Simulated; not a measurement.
## 2H-WSe2 on Zr(0001): work function and capacitance

Wanted: Δφ, ε and EOT of 2H-WSe2 on Zr(0001).

Method: plane-wave DFT, PBEsol-D3(BJ), built-in PAW.

## (1) Starting point

The cell holds 4 atoms: 4 Zr. Cell: a = 3.320 Å, b = 3.320 Å, c = 25.550 Å, α = 90.0°, β = 90.0°, γ = 120.0°. Vacuum lies along c.

## (2) The bare metal

The metal alone, strained to the film's lattice, gives the work function from which the change is counted. The dipole correction removes the false field that a one-sided slab makes across the periodic vacuum, so each face gets a flat vacuum level of its own.

The input, input.yaml:

```yaml
crystal:
  lattice:
    - [3.32, 0.0, 0.0]
    - [-1.66, 2.8752043406, 0.0]
    - [0.0, 0.0, 25.5502461072]
  atoms:
    - { symbol: Zr, position: [0.33333333, 0.66666667, 0.3522470963] }
    - { symbol: Zr, position: [0.0, 0.0, 0.4507490321] }
    - { symbol: Zr, position: [0.33333333, 0.66666667, 0.5492509679] }
    - { symbol: Zr, position: [0.0, 0.0, 0.6477529037] }
kpoints:
  mp_grid: { grid: [12, 12, 1] }
hamiltonian:
  xc: pbesol
  dispersion: d3bj
scf:
  occupations: { method: fermi_dirac, width: 0.1 }
  convergence: { dr2_threshold: 1.0e-09 }
efield:
  axis: 3
  dipole_correction: true
  ramp_position: 0.97
  ramp_width: 0.06
relax:
  f_tol: 0.005
  max_steps: 90
  constraints: [{ sites: [0, 1] }]
output:
  write_potential: true
  write_density: true
  volumetric_format: npy
```

Run with:

```console
dft run input.yaml --threads 4 --pin off --max-ram 12288MiB --backend cpu --events-out ev --progress --plain --runs-dir out
```

Numbers of over 12 decimals in the logs are rounded to 6 here.

What it wrote:

```text
Engine: dft, aarch64-unknown-linux-gnu
Pseudopotentials: kind: paw
Pseudopotential: Zr, paw, valence charge 12, recommended cutoff 420 eV (normal), Zr.paw
Functional definition: PBEsol
  exchange = pbesol_x
  correlation = pbesol_c
Crystal: 4 atoms, lattice volume = 243.894 Å³
Basis set: ecut = 420 eV, 4813 PW (Γ), exchange–correlation on 48×48×360 points (8 copies of the dense FFT grid, shifted against one another)
Bands: 29, of which v1, the nominal top of the filled ones, is band 24 counted from 1 (23 counted from 0)
Symmetry: 6 space group operations
k-points: 19 of 144 (time reversal used)
Non-local potential: Zr, projectors of the file, l = 0: 3, l = 1: 2, l = 2: 2, l = 3: 2
PAW form: soft (Blöchl's): semilocal exchange-correlation on the pseudo side does not see the compensation charge
PAW frozen core: Zr, regenerated for the run's functional, and the local potential with it (the file was generated under x = pbe(κ = 0.804, μ = 0.219515), c = pbe(β = 0.066725))
PAW one-centre angular grid: Zr, 590 points (default); XC on 64 Gauss nodes
Initial density: superposition of atomic densities (neutral atoms: chi_scale 0, normalization atom), corrected by the library's trained network
Initial wavefunctions: pseudopotential atomic-orbital guess
Functional: x = pbesol(κ = 0.804, μ = 0.123457), c = pbesol(β = 0.046)
SCF iter   1: F=—  HF=-16513.852853 eV  |F-HF|=—  |Δ(HF+E_count)|=         —  Δρ=3.40e-3  dr2=7.01e-2  ethr=1.77e-3  p=-0.000 e·Å  D=-2.03e-14 V/Å  ΔV_dip=0.00 eV  dr2_dipole=6.83e-8  V_vac-E_F(+/−)=4.01/4.01 eV  ⟨swp⟩=5.6  Hψ=5336  notcnv=0
efield: sawtooth ramp at fractional position 0.9700 (set: `efield.ramp_position`, or a place that a band, a saddle search or an elastic batch's reference lends), width 0.0600; the density the first Hamiltonian is built on has a dipole p = -0.000 e·Å; the dipole correction subtracts the counter field D = -2.03e-14 V/Å, which shifts the + side's vacuum level by +0.00 eV against the − side's; the planar-averaged density in the ramp window peaks in size at 2.8e-5 e/Å³
automatic band count: the SCF goes on with 34 bands, as 29 were too few: the levels above may hold too much charge
preconditioner: auto → LDOS  [metal: Δε(μ)=0.012 eV  Ē_g=3.059 eV  σ=0.100 eV  W_gap=0.03  n_scr=16 (ndim 8)  ℏωp=9.5 eV  f_vac=0.523  D(μ)=7.13/eV (n_scr^D=48)  β→1.0]
SCF iter   2: F=—  HF=-16513.853813 eV  |F-HF|=—  |Δ(HF+E_count)|=   9.60e-4  Δρ=1.07e-3  dr2=4.19e-3  ethr=1.46e-4  p=-0.000 e·Å  D=-1.88e-5 V/Å  ΔV_dip=0.00 eV  dr2_dipole=1.28e-7  V_vac-E_F(+/−)=4.13/4.13 eV  ⟨swp⟩=2.1  Hψ=998  notcnv=0
SCF iter   3: F=—  HF=-16513.853630 eV  |F-HF|=—  |Δ(HF+E_count)|=   1.83e-4  Δρ=3.68e-4  dr2=9.73e-4  ethr=8.73e-6  p=-0.000 e·Å  D=-1.36e-5 V/Å  ΔV_dip=0.00 eV  dr2_dipole=4.21e-10  V_vac-E_F(+/−)=4.16/4.16 eV  ⟨swp⟩=2.3  Hψ=1018  notcnv=0
SCF iter   4: F=—  HF=-16513.853664 eV  |F-HF|=—  |Δ(HF+E_count)|=   3.36e-5  Δρ=1.53e-4  dr2=1.43e-4  ethr=2.03e-6  p=-0.000 e·Å  D=-7.20e-6 V/Å  ΔV_dip=0.00 eV  dr2_dipole=4.43e-9  V_vac-E_F(+/−)=4.16/4.16 eV  ⟨swp⟩=2.5  Hψ=956  notcnv=0
SCF iter   5: F=—  HF=-16513.853667 eV  |F-HF|=—  |Δ(HF+E_count)|=   3.28e-6  Δρ=4.73e-5  dr2=1.03e-5  ethr=2.98e-7  p=-0.000 e·Å  D=-3.32e-6 V/Å  ΔV_dip=0.00 eV  dr2_dipole=2.22e-10  V_vac-E_F(+/−)=4.17/4.17 eV  ⟨swp⟩=2.3  Hψ=888  notcnv=0
SCF iter   6: F=—  HF=-16513.853666 eV  |F-HF|=—  |Δ(HF+E_count)|=   1.14e-6  Δρ=1.43e-5  dr2=1.76e-6  ethr=2.14e-8  p=-0.000 e·Å  D=-1.26e-6 V/Å  ΔV_dip=0.00 eV  dr2_dipole=1.28e-10  V_vac-E_F(+/−)=4.18/4.18 eV  ⟨swp⟩=2.4  Hψ=985  notcnv=0
SCF iter   7: F=—  HF=-16513.853534 eV  |F-HF|=—  |Δ(HF+E_count)|=   1.32e-4  Δρ=5.76e-6  dr2=1.93e-7  ethr=3.66e-9  p=-0.000 e·Å  D=-4.55e-7 V/Å  ΔV_dip=0.00 eV  dr2_dipole=4.26e-12  V_vac-E_F(+/−)=4.18/4.18 eV  ⟨swp⟩=2.0  Hψ=857  notcnv=0
SCF iter   8: F=—  HF=-16513.853534 eV  |F-HF|=—  |Δ(HF+E_count)|=   7.42e-8  Δρ=2.02e-6  dr2=2.31e-8  ethr=4.03e-10  p=-0.000 e·Å  D=-8.43e-8 V/Å  ΔV_dip=0.00 eV  dr2_dipole=1.30e-12  V_vac-E_F(+/−)=4.18/4.18 eV  ⟨swp⟩=2.3  Hψ=1006  notcnv=0
SCF iter   9: F=—  HF=-16513.853534 eV  |F-HF|=—  |Δ(HF+E_count)|=   2.01e-8  Δρ=7.58e-7  dr2=1.98e-9  ethr=4.82e-11  p=0.000 e·Å  D=8.04e-10 V/Å  ΔV_dip=-0.00 eV  dr2_dipole=7.99e-13  V_vac-E_F(+/−)=4.18/4.18 eV  ⟨swp⟩=2.3  Hψ=1083  notcnv=0
SCF iter  10: F=-16513.853534 eV  HF=-16513.853534 eV  |F-HF|=4.18e-10  |Δ(HF+E_count)|=   5.60e-9  Δρ=2.09e-7  dr2=1.42e-10  ethr=2.08e-12  p=0.000 e·Å  D=2.14e-8 V/Å  ΔV_dip=-0.00 eV  dr2_dipole=4.13e-15  V_vac-E_F(+/−)=4.18/4.18 eV  ⟨swp⟩=8.1  Hψ=3600  notcnv=0
SCF 1 converged in 10 iterations: F = -16513.853534 eV  dr2 = 1.42e-10
  greatest PAW one-centre occupation: 0.997 electrons in one spin orbital (limit 2), on the Zr atom at site 0 (counted from 0), in its partial waves of l = 0
relax step   1: F+E_penalty+E_count = -16513.85353421 eV  Δ(F+E_penalty+E_count) = +0.000e0 eV  max|allowed force component| = 7.955e-1 eV/Å  Δτ_max = 0.0000 Å  (10 SCF iters, accepted)
Bands: 34, of which v1, the nominal top of the filled ones, is band 24 counted from 1 (23 counted from 0)
Initial density: handed on by an earlier stage of this run
Initial wavefunctions: those handed on with the density
SCF iter   1: F=—  HF=-16514.054989 eV  |F-HF|=—  |Δ(HF+E_count)|=         —  Δρ=8.44e-3  dr2=1.59e0  ethr=3.10e-3  p=0.000 e·Å  D=2.87e-8 V/Å  ΔV_dip=-0.00 eV  dr2_dipole=2.32e-2  V_vac-E_F(+/−)=4.22/4.22 eV  ⟨swp⟩=4.2  Hψ=1699  notcnv=0
efield: sawtooth ramp at fractional position 0.9700 (set: `efield.ramp_position`, or a place that a band, a saddle search or an elastic batch's reference lends), width 0.0600; the density the first Hamiltonian is built on has a dipole p = 0.000 e·Å; the dipole correction subtracts the counter field D = 2.87e-8 V/Å, which shifts the + side's vacuum level by -0.00 eV against the − side's; the planar-averaged density in the ramp window peaks in size at 1.9e-7 e/Å³
preconditioner: auto → LDOS  [metal: Δε(μ)=0.031 eV  Ē_g=3.171 eV  σ=0.100 eV  W_gap=0.08  n_scr=16 (ndim 8)  ℏωp=9.5 eV  f_vac=0.535  D(μ)=6.25/eV (n_scr^D=16)  β→1.0]
SCF iter   2: F=—  HF=-16513.964083 eV  |F-HF|=—  |Δ(HF+E_count)|=   9.09e-2  Δρ=4.94e-3  dr2=7.82e-1  ethr=3.10e-3  p=0.024 e·Å  D=1.80e-2 V/Å  ΔV_dip=-0.46 eV  dr2_dipole=3.73e-1  V_vac-E_F(+/−)=3.76/4.22 eV  ⟨swp⟩=2.0  Hψ=1088  notcnv=0
SCF iter   3: F=—  HF=-16513.929002 eV  |F-HF|=—  |Δ(HF+E_count)|=   3.51e-2  Δρ=1.35e-3  dr2=4.78e-2  ethr=1.63e-3  p=0.010 e·Å  D=7.29e-3 V/Å  ΔV_dip=-0.19 eV  dr2_dipole=1.74e-2  V_vac-E_F(+/−)=4.01/4.20 eV  ⟨swp⟩=2.0  Hψ=769  notcnv=0
[...]
SCF iter   6: F=—  HF=-16513.942152 eV  |F-HF|=—  |Δ(HF+E_count)|=   1.32e-6  Δρ=1.28e-5  dr2=1.20e-6  ethr=3.95e-8  p=0.003 e·Å  D=2.07e-3 V/Å  ΔV_dip=-0.05 eV  dr2_dipole=1.12e-7  V_vac-E_F(+/−)=4.13/4.19 eV  ⟨swp⟩=1.6  Hψ=761  notcnv=0
SCF iter   7: F=—  HF=-16513.942019 eV  |F-HF|=—  |Δ(HF+E_count)|=   1.33e-4  Δρ=4.97e-6  dr2=2.77e-7  ethr=2.50e-9  p=0.003 e·Å  D=1.94e-3 V/Å  ΔV_dip=-0.05 eV  dr2_dipole=3.79e-8  V_vac-E_F(+/−)=4.14/4.19 eV  ⟨swp⟩=2.3  Hψ=924  notcnv=0
SCF iter   8: F=—  HF=-16513.942019 eV  |F-HF|=—  |Δ(HF+E_count)|=   5.69e-8  Δρ=2.38e-6  dr2=2.58e-8  ethr=5.78e-10  p=0.003 e·Å  D=1.91e-3 V/Å  ΔV_dip=-0.05 eV  dr2_dipole=1.55e-9  V_vac-E_F(+/−)=4.14/4.19 eV  ⟨swp⟩=2.5  Hψ=1033  notcnv=0
SCF iter   9: F=—  HF=-16513.942019 eV  |F-HF|=—  |Δ(HF+E_count)|=   9.73e-9  Δρ=6.28e-7  dr2=2.77e-9  ethr=5.37e-11  p=0.003 e·Å  D=1.89e-3 V/Å  ΔV_dip=-0.05 eV  dr2_dipole=4.66e-11  V_vac-E_F(+/−)=4.14/4.19 eV  ⟨swp⟩=2.3  Hψ=1099  notcnv=0
SCF iter  10: F=-16513.942019 eV  HF=-16513.942019 eV  |F-HF|=8.73e-11  |Δ(HF+E_count)|=   1.58e-9  Δρ=2.21e-7  dr2=4.10e-10  ethr=2.08e-12  p=0.003 e·Å  D=1.89e-3 V/Å  ΔV_dip=-0.05 eV  dr2_dipole=2.56e-12  V_vac-E_F(+/−)=4.14/4.19 eV  ⟨swp⟩=8.1  Hψ=3597  notcnv=0
SCF 3 converged in 10 iterations: F = -16513.942019 eV  dr2 = 4.10e-10
relax step   3: F+E_penalty+E_count = -16513.94201924 eV  Δ(F+E_penalty+E_count) = -1.553e-2 eV  max|allowed force component| = 1.019e-1 eV/Å  Δτ_max = 0.0787 Å  (10 SCF iters, accepted)
SCF iter   1: F=—  HF=-16513.943482 eV  |F-HF|=—  |Δ(HF+E_count)|=         —  Δρ=6.90e-4  dr2=2.63e-2  ethr=5.57e-4  p=0.003 e·Å  D=1.89e-3 V/Å  ΔV_dip=-0.05 eV  dr2_dipole=6.55e-3  V_vac-E_F(+/−)=4.14/4.19 eV  ⟨swp⟩=1.9  Hψ=1038  notcnv=0
efield: sawtooth ramp at fractional position 0.9700 (set: `efield.ramp_position`, or a place that a band, a saddle search or an elastic batch's reference lends), width 0.0600; the density the first Hamiltonian is built on has a dipole p = 0.003 e·Å; the dipole correction subtracts the counter field D = 1.89e-3 V/Å, which shifts the + side's vacuum level by -0.05 eV against the − side's; the planar-averaged density in the ramp window peaks in size at 3.6e-7 e/Å³
preconditioner: auto → LDOS  [metal: Δε(μ)=0.017 eV  Ē_g=3.124 eV  σ=0.100 eV  W_gap=0.04  n_scr=16 (ndim 8)  ℏωp=9.5 eV  f_vac=0.532  D(μ)=6.62/eV (n_scr^D=36)  β→1.0]
SCF iter   2: F=—  HF=-16513.942863 eV  |F-HF|=—  |Δ(HF+E_count)|=   6.19e-4  Δρ=2.45e-4  dr2=4.06e-4  ethr=5.48e-5  p=0.003 e·Å  D=2.01e-3 V/Å  ΔV_dip=-0.05 eV  dr2_dipole=8.51e-6  V_vac-E_F(+/−)=4.14/4.19 eV  ⟨swp⟩=1.0  Hψ=798  notcnv=0
SCF iter   3: F=—  HF=-16513.942845 eV  |F-HF|=—  |Δ(HF+E_count)|=   1.85e-5  Δρ=1.46e-4  dr2=1.90e-4  ethr=8.46e-7  p=0.003 e·Å  D=1.98e-3 V/Å  ΔV_dip=-0.05 eV  dr2_dipole=1.30e-7  V_vac-E_F(+/−)=4.14/4.19 eV  ⟨swp⟩=2.0  Hψ=1052  notcnv=0
SCF iter   4: F=—  HF=-16513.942814 eV  |F-HF|=—  |Δ(HF+E_count)|=   3.07e-5  Δρ=3.32e-5  dr2=1.55e-5  ethr=3.95e-7  p=0.003 e·Å  D=2.06e-3 V/Å  ΔV_dip=-0.05 eV  dr2_dipole=5.86e-7  V_vac-E_F(+/−)=4.14/4.19 eV  ⟨swp⟩=2.2  Hψ=838  notcnv=0
SCF iter   5: F=—  HF=-16513.942810 eV  |F-HF|=—  |Δ(HF+E_count)|=   4.16e-6  Δρ=8.34e-6  dr2=9.88e-7  ethr=3.23e-8  p=0.003 e·Å  D=2.11e-3 V/Å  ΔV_dip=-0.05 eV  dr2_dipole=4.61e-8  V_vac-E_F(+/−)=4.13/4.19 eV  ⟨swp⟩=2.3  Hψ=851  notcnv=0
SCF iter   6: F=—  HF=-16513.942678 eV  |F-HF|=—  |Δ(HF+E_count)|=   1.31e-4  Δρ=2.11e-6  dr2=4.52e-8  ethr=2.06e-9  p=0.003 e·Å  D=2.14e-3 V/Å  ΔV_dip=-0.05 eV  dr2_dipole=1.41e-9  V_vac-E_F(+/−)=4.13/4.19 eV  ⟨swp⟩=2.2  Hψ=903  notcnv=0
SCF iter   7: F=—  HF=-16513.942678 eV  |F-HF|=—  |Δ(HF+E_count)|=   9.74e-9  Δρ=7.30e-7  dr2=4.81e-9  ethr=9.41e-11  p=0.003 e·Å  D=2.15e-3 V/Å  ΔV_dip=-0.05 eV  dr2_dipole=1.53e-10  V_vac-E_F(+/−)=4.13/4.19 eV  ⟨swp⟩=2.7  Hψ=1103  notcnv=0
SCF iter   8: F=-16513.942678 eV  HF=-16513.942678 eV  |F-HF|=6.04e-10  |Δ(HF+E_count)|=   1.72e-9  Δρ=2.84e-7  dr2=6.45e-10  ethr=2.08e-12  p=0.003 e·Å  D=2.16e-3 V/Å  ΔV_dip=-0.06 eV  dr2_dipole=4.58e-12  V_vac-E_F(+/−)=4.13/4.19 eV  ⟨swp⟩=8.2  Hψ=3681  notcnv=0
SCF 4 converged in 8 iterations: F = -16513.942678 eV  dr2 = 6.45e-10
relax step   4: F+E_penalty+E_count = -16513.94267848 eV  Δ(F+E_penalty+E_count) = -6.592e-4 eV  max|allowed force component| = 4.575e-3 eV/Å  Δτ_max = 0.0126 Å  (8 SCF iters, accepted)
NSCF: frozen V_eff on 19 k-points
the band table was solved once a step of the walk had ended and its energy, with any forces and stress, was formed, with the checks that follow a solve (2902 applications of the Hamiltonian). They found nothing against the state; the energy, forces and stress were not computed again (output.eigenvalues in the input reference)
WARN: The output density's exchange-correlation potential varies sharply where the density is thin. Do not read a vacuum level from v_tot or v_xc, or from such a field of the output density. On a cell that repeats whose density bears no net charge and no dipole along the vacuum's axis use v_es (v_loc + v_h of the components); under efield.dipole_correction with no amplitude use v_es + v_field, which holds any externa [...]
SCF converged after 8 iterations
Free energy (F): -16513.942678 eV
Harris-Foulkes:  -16513.942678 eV  (|F-HF|=6.04e-10)
Internal energy: -16513.728326 eV  (E = F + TS)
E sigma→0 (E₀):  -16513.835502 eV
Entropy (-TS):   -0.214352 eV (-53.588 meV/atom)
Fermi energy:    2.849351 eV
Dipole field:    D = 0.002155 V/Å  (p = 0.002904 e·Å, saw-weighted, corrected)
Work function:   Φ+ = 4.1333 eV   Φ− = 4.1884 eV
Levels:          The Fermi level and band energies are counted from a zero that moves with the ramp; work functions are not
--- Per-component energies (eV) ---
  E_band       = -920.944945
  E_kinetic    = 1323.280084
  E_local      = -38612.093943  (includes V_loc(G=0)·N_el)
  E_nonlocal   = 330.263277
  E_hartree    = 18559.541356
  E_xc         = -636.359977
  E_vxc        = -754.118345  (∫ρ·V_xc dr)
  E_paw        = -11601.002721  (= ΣΔE_a)
  E_vpaw       = -327.362012  (= ΣTr[D̂ρ^β])
  E_aug_tail   = 0.000093  (compensation charges beyond the density's cutoff)
  E_efield     = 0.000003  (sawtooth field / dipole correction)
  E_vefield    = 0.005122  (∫n·V_field dr)
  E_ewald      = 14123.572450
  E_disp       = -1.591830  (pairwise vdW)
  E_core_change = 0.662882  (= ΣΔE_core)
  E_smearing   = -0.214352  (= −TS)
  E_closure    = -0.000000  (closes the sum)
  Σ components = -16513.942678   (vs F -16513.942678, Δ=0.00e0)
--- Forces (eV/Å), atoms counted from 1 ---
  atom   1  Zr     0.00000000     0.00000000     0.84691050
  atom   2  Zr     0.00000000    -0.00000000    -0.84623527
  atom   3  Zr     0.00000000     0.00000000     0.00390732
  atom   4  Zr     0.00000000    -0.00000000    -0.00457493
  max |Σ_I F_I| component: 7.61e-6 eV/Å
--- Band table (eV; the first three rows and the last of 19) ---
  k-point 0: bands = [... 20 lower, 2.7011, 2.9522, 3.3721, 3.3721, 3.4539, 3.4539, 3.6757, 3.7046, ... 6 higher]
  k-point 1: bands = [... 20 lower, 2.5654, 2.8835, 3.1426, 3.3023, 3.4507, 3.4852, 3.5664, 3.5780, ... 6 higher]
  k-point 2: bands = [... 20 lower, 2.2200, 2.4983, 2.6688, 2.9403, 3.2049, 3.4201, 3.7126, 3.8220, ... 6 higher]
  k-point 18: bands = [... 20 lower, 1.6855, 2.0274, 2.0624, 2.8962, 2.9184, 2.9403, 3.0134, 3.1691, ... 6 higher]
--- Relaxed structure (4 steps of the walk, 4 accepted, 0 SCFs on fresh bases) ---
  F+E_penalty+E_count = -16513.94267848 eV   max|allowed force component| = 4.575e-3 eV/Å
  atoms:
    - { symbol: Zr, position: [0.333333, 0.666667, 0.352247] }
    - { symbol: Zr, position: [-1.8503717008154225e-17, 2.775557561562891e-17, 0.450749] }
    - { symbol: Zr, position: [0.333333, 0.666667, 0.549303] }
    - { symbol: Zr, position: [-1.8503717008154225e-17, 2.775557561562891e-17, 0.639958] }
```

The job ended after 15 s (4 threads of Arm Neoverse V1, shared host; peak memory 0.58 GiB).

Step by step:

```csv
step,energy less that of the first step (eV),largest force component (eV/Å)
1,0.0000,0.7955
2,-0.0730,0.5239
3,-0.0885,0.1019
4,-0.0891,0.0046
```

The run keeps the 6 symmetry operations that it works with, so distortions that break them were not tested.

The atoms that moved most (Å):

```csv
atom,dx,dy,dz,length
Zr4,0.000,0.000,-0.199,0.199
```

The relaxed structure:

```xyz
4
Lattice="3.3200 0.0000 0.0000 -1.6600 2.8752 0.0000 0.0000 0.0000 25.5502" Properties=species:S:1:pos:R:3
Zr    0.0000    1.9168    9.0000
Zr    0.0000    0.0000   11.5167
Zr    0.0000    1.9168   14.0348
Zr    0.0000    0.0000   16.3511
```

Numbers from this step:

```
energy at zero smearing        : -16513.8355 eV
work function, upper face      : 4.133 eV
work function, lower face      : 4.188 eV
dipole along the normal        : 0.002904 e·Å
step between the vacuum levels : -0.05506 eV
```

Running mean over 2.517 and then 6.84 Å of the planar mean; the ramp of the sawtooth is left out. The electron's electrostatic potential energy less the Fermi level by z:

z (Å), electron's electrostatic potential energy less the Fermi level (eV) and a bar from the least value:
```
        3       4.14 ##############################
        4       3.87 #############################
        5       2.69 ##########################
        6       0.93 ######################
        7      -0.83 ##################
        8      -2.59 ##############
        9      -4.35 #########
       10      -6.07 #####
       11      -7.48 ##
       12      -8.08 
       13      -8.18 
       14      -8.01 
       15      -6.93 ###
       16      -5.27 #######
       17      -3.52 ###########
       18      -1.73 ################
       19       0.21 ####################
       20       2.05 #########################
       21       3.54 #############################
       22       4.05 ##############################
```

The relaxation took 4 steps and lowered the energy by 0.089 eV; the largest force on the free atoms ends at 0.0046 eV/Å.

The work function of the upper face is 4.13 eV.

(Part 1 of 6 ends here.)

[Logs are printed without paths, hosts, clocks, repeated set-up lines and the standing remarks that a program may print on its own settings, such as how far it seeks lower states.]

[Hosts, paths, dates, database ids (printed as entryN), source tags and the programs' standing remarks are cut or masked in the printed files.]

[Maps of the electrostatic potential energy from the program leave out the sawtooth potential of an applied field or a dipole correction, so their vacuum need not be flat; planar profiles and work functions include it.]
